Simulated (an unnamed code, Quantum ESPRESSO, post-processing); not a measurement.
# Calculated records

```
Ballistic transmission: vacuum gap of 5.0 Å between two Au(111) faces
1.0
     2.94864    0.00000    0.00000
     1.47432    2.55359    0.00000
     0.00000    0.00000   31.48306
Au
12
Direct
  0.00000 0.00000 0.00000
  0.33333 0.33333 0.07647
  0.66667 0.66667 0.15294
  0.00000 0.00000 0.22941
  0.33333 0.33333 0.30589
  0.66667 0.66667 0.38236
  0.00000 0.00000 0.54117
  0.33333 0.33333 0.61764
  0.66667 0.66667 0.69411
  0.00000 0.00000 0.77059
  0.33333 0.33333 0.84706
  0.66667 0.66667 0.92353
# method: plane-wave DFT, PBE, JTH PAW pseudopotentials (and 2 further levels or steps)
# program: Quantum ESPRESSO 7.5, the unnamed code and post-processing
# settings of one run: cutoff 45 Ry, smearing, Marzari-Vanderbilt smearing, smearing width 0.01 Ry, SCF threshold 1.00e-7 Ry, jth-pbe-2.0 potentials, 9×9×1 k-mesh, mpi ranks 4, pools 4, omp threads 1
# notes: The geometry is as built, not relaxed, and the leads are short. Spin-orbit coupling is left out; depending on the atoms that carry the levels of interest, it can split and shift them by tenths of an eV to an eV or more.
# conductance by pwcond, in doubt: 0.0267 G₀
# conductance by the unnamed code: 0.0288 G₀
```

Measured cost of this study's runs, whether or not they are used above (PBE, Au, 12 atoms), on shared hosts:

| program | run | k-mesh | cutoff | hardware | wall time |
| --- | --- | --- | --- | --- | --- |
| unnamed code | SCF and transmission | 9×9×1 | 420 eV | 4 threads of Arm Neoverse V2 | 10 s |

Each time is that of one step. Some steps read the files of earlier runs, which need not all be listed here.

[Logs are printed without paths, hosts, clocks, repeated set-up lines and the standing remarks that a program may print on its own settings, such as how far it seeks lower states.]

[Hosts, paths, dates, database ids (printed as entryN), source tags and the programs' standing remarks are cut or masked in the printed files.]

[Maps of the electrostatic potential energy from the unnamed code leave out the sawtooth potential of an applied field or a dipole correction, so their vacuum need not be flat; planar profiles and work functions include it.]
